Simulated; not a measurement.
# H2Pb (model cell, started as rutile), mode at q = (0, 0, -0.5) of 773.3i cm⁻¹, pattern of space group no. 92: energy from the parent against largest atomic shift, fitted and tested on a withheld row

System: H2Pb (model cell, started as rutile), mode at q = (0, 0, -0.5) of 773.3i cm⁻¹, pattern of space group no. 92, 4 Pb and 8 H in the cell. Cell as run: a = 4.954, b = 4.954, c = 7.519 Å, angles 90.0, 90.0, 90.0°, 12 atoms. From the study “H2Pb (model cell, started as rutile): a soft mode frozen in”.

Method: DFT PBEsol, scalar-relativistic, plane waves, PAW. Settings shared by all rows: cutoff 420 eV, Methfessel-Paxton occupations, smearing width 0.15 eV. Each path keeps the symmetry of its pattern, so a lower phase may lie along a pattern not tried. The q mesh stands for a supercell only 7.5 Å across, so branches between the solved wavevectors are rough. Spin-orbit coupling is left out, which can matter for the heavy elements here. The starting cell was built on a prototype and not taken from a measurement, so the phase need not exist.

The table, with one value held back:

| largest atomic shift (Å) | energy from the parent (meV/atom) |
| --- | --- |
| 0 | 0.00 |
| 0.04 | -1.10 |
| 0.08 | -4.03 |
| 0.14 | -11.11 |
| 0.22 | -22.91 |
| 0.32 | ? |
| 0.45 | -43.91 |
| 0.6 | -7.67 |

What energy from the parent should the row at largest atomic shift = 0.32 Å hold? Fit a suitable law to the other rows.

**Law.** Measured from the parent, where it is zero, the energy is expanded in even powers of the amplitude, as for a mode whose two signs are alike. In symbols, E = c2 u² + c4 u⁴ + c6 u⁶, with energy from the parent in meV/atom.

**Fit.** Least squares on 6 rows gives c2 = -579.168, c4 = 2099.16 and c6 = -1526.59.

| largest atomic shift (Å) | computed | fit | computed − fit |
| --- | --- | --- | --- |
| 0.04 | -1.10 | -0.921 | -0.179 |
| 0.08 | -4.03 | -3.621 | -0.409 |
| 0.14 | -11.11 | -10.557 | -0.553 |
| 0.22 | -22.91 | -23.287 | 0.377 |
| 0.45 | -43.91 | -43.879 | -0.031 |
| 0.6 | -7.67 | -7.674 | 0.004 |

The quadratic term is negative, so the parent is unstable along this mode; the fit's minimum lies at u = 0.411 Å, 45.3 meV/atom down.

**Prediction.** At largest atomic shift = 0.32 Å the law predicts -38.935 meV/atom. The computed value is -38.10 meV/atom, 0.835 above the prediction (2.1 % of it). The row lies between fitted rows, so this is an interpolation. The miss is 2.5 times the rms residual of the fit, 0.329.

Wall times in the study that this comes from, which may hold more runs than are used here (PBEsol, H2Pb, cutoff 420 eV), all on 8 threads of Arm Neoverse V1, shared host:

| run | atoms | k-mesh | q-mesh | runs | wall time |
| --- | --- | --- | --- | --- | --- |
| SCF | 6 | 4×4×6 | – | 1 | 1.7 s |
| cell relaxation | 6 | 6×6×8 | – | 3 | 2.3 to 14 s each |
| DFPT phonons | 6 | 6×6×8 | 2×2×2 | 1 | 83 s |
| SCF | 12 | 6×6×4 | – | 17 | 2.3 to 4.2 s each |
| cell relaxation | 12 | 6×6×4 | – | 1 | 22 s |

[Hosts, paths, dates, database ids (printed as entryN), source tags and the programs' standing remarks are cut or masked in the printed files.]
